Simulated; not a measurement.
# Calculated records

```xyz
2
Lattice="0.000 2.671 2.671 2.671 0.000 2.671 2.671 2.671 0.000" Properties=species:S:1:pos:R:3 pbc="T T T" subject="ZrSi (model cell, started as rocksalt type): from the cell to its phonons" method="DFT PBEsol, scalar-relativistic, plane waves, PAW; PAW set soft_1" program="unnamed code" settings_of_one_run="cutoff 420 eV, 16×16×16 k-mesh, 4×4×4 q-mesh, Methfessel-Paxton occupations, smearing width 0.2 eV, PAW set soft 1" cost="4 runs, 5.2 min in all on 4 threads of Arm Neoverse V2, shared host (the runs of this entry)" notes="The structure was built from a prototype and need not be the compound’s stable phase. The program’s warnings: eigensolver not converged. With no gap, or one that is small against the smearing, the frequencies hang on the k mesh and the smearing, most of all near Kohn anomalies. The PAW files were made for PBE and serve the other functionals too. A phonon run warned that its eigensolver left some bands unconverged in a pass. The starting cell was built on a prototype and not taken from a measurement, so the phase need not exist. These are harmonic frequencies at zero temperature: anharmonic shifts, linewidths and thermal expansion are left out." space_group_after_relaxation_within_0p01_a="Fm-3m" volume_per_atom="19.1 Å³" electronic_character="no gap on this mesh" highest_optical_mode_at_the_zone_centre_no_lo_to_term="362 cm⁻¹" lowest_optical_zone_centre_mode="362 cm⁻¹" lowest_mode_on_the_q_mesh_acoustic_modes_at_gamma_apart="75.3 cm⁻¹" highest_frequency_on_the_path_or_at_a_solved_wavevector="362 cm⁻¹" zero_point_energy_per_atom="45.7 meV" heat_capacity_at_300_k="21.9 J/(mol atoms K)" vibrational_entropy_at_300_k="25.1 J/(mol atoms K)" debye_temperature_second_moment="493 K" imaginary_modes_on_the_4x4x4_q_mesh="none"
Zr    0.000    0.000    0.000
Si    2.671    2.671    2.671
```

[Logs are printed without paths, hosts, clocks, repeated set-up lines and the standing remarks that a program may print on its own settings, such as how far it seeks lower states.]

[Hosts, paths, dates, database ids (printed as entryN), source tags and the programs' standing remarks are cut or masked in the printed files.]
